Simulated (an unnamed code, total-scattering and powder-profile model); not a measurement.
# The PDF of NaScBr₃

Space group Pm-3m (no. 221), a = 5.3865 Å.

| site | atom | x | y | z |
| --- | --- | --- | --- | --- |
| 3c | Br | 1/2 | 1/2 | 0 |
| 1b | Sc | 1/2 | 1/2 | 1/2 |
| 1a | Na | 0 | 0 | 0 |

A made-up structure: cell and coordinates come from a PBE relaxation of a made-up starting structure.

Simulated PDF in the usual small-box form: Gaussian pair peaks weighted by bi bj/⟨b⟩² (atomic numbers for X-rays), the baseline −4πρ₀r, resolution damping and a Fourier cut at Qmax. Settings: X-ray weights (bi = Z), Uiso Br 0.0057, Sc 0.0084, Na 0.0081 Å², Qmax 27 Å⁻¹, Qdamp 0.04 Å⁻¹, Qbroad 0.01 Å⁻¹, δ₂ 2 Å², r up to 20.0 Å.

Predict G(r) up to 20 Å.

| maximum (Å) | G (Å⁻²) | heaviest pairs near it |
| --- | --- | --- |
| 2.69 | 2.3 | Br–Sc 2.693 Å, 2 per Br on average |
| 3.81 | 8.9 | Br–Br 3.809 Å, 8 per Br on average; Br–Na 3.809 Å, 4 per Br on average |

Weights bi bj/⟨b⟩² an atom pair: Br–Br 1.63, Br–Sc 0.98, Br–Na 0.51, Sc–Sc 0.59, Sc–Na 0.31, Na–Na 0.16.

Maxima of clear prominence from the shortest distance on, r in Å (G in Å⁻²): 2.69 (2.3), 3.81 (8.9), 5.39 (2.5), 6.02 (2.9), 6.60 (8.7), 7.62 (3.3), 8.08 (1.6), 8.52 (5.2), 9.33 (-0.2), 10.08 (10.1), 11.11 (1.3), 11.42 (4.9), 12.05 (3.2), 12.62 (1.0), 13.20 (2.1), 13.73 (9.6), 14.73 (4.3), 15.69 (3.3), 16.16 (1.3), 16.60 (5.7), 17.39 (3.0), 18.23 (1.9), 19.03 (5.5), 19.77 (6.4).

```csv
r (Å),G (Å⁻²)
1.00,-0.39
1.20,-0.47
1.60,-0.65
1.80,-0.74
2.20,-0.89
2.40,-0.89
2.60,1.24
3.00,-1.14
3.20,-1.28
3.40,-1.39
3.80,8.89
4.00,0.14
4.40,-1.66
4.60,-1.21
4.80,-1.51
5.20,-1.08
5.40,2.46
5.60,-1.61
6.00,2.78
6.20,-0.81
6.60,8.66
6.80,-0.81
7.00,-2.72
7.40,-2.05
7.60,3.27
7.80,-1.23
8.20,-0.21
8.40,1.66
8.80,-2.46
9.00,-2.51
9.20,-1.75
9.60,-1.49
9.80,-0.82
10.00,7.22
10.40,-3.61
10.60,-3.27
11.00,-0.29
11.20,0.65
11.40,4.74
11.80,-2.98
12.00,2.60
12.20,0.52
12.60,0.97
12.80,-2.90
13.20,2.08
13.40,-1.23
13.60,3.42
14.00,-3.31
14.20,-4.41
14.40,-1.07
14.80,2.95
15.00,-4.12
15.40,-1.26
15.60,1.79
15.80,0.83
16.20,1.07
16.40,-1.24
16.60,5.67
17.00,-0.39
17.20,1.78
17.60,-2.03
17.80,-1.33
18.00,0.21
18.40,-2.49
18.60,-4.15
18.80,-1.65
19.20,-0.73
19.40,-0.94
19.80,6.09
20.00,-1.27
```

Measured cost: 2.6 s on 4 threads of Arm Neoverse V2, shared host (unnamed code, cell relaxation, PBE, NaScBr3, 5 atoms, k-mesh 5×5×5, cutoff 420 eV).

[Logs are printed without paths, hosts, clocks, repeated set-up lines and the standing remarks that a program may print on its own settings, such as how far it seeks lower states.]

[A formula made up here can match a known compound.]
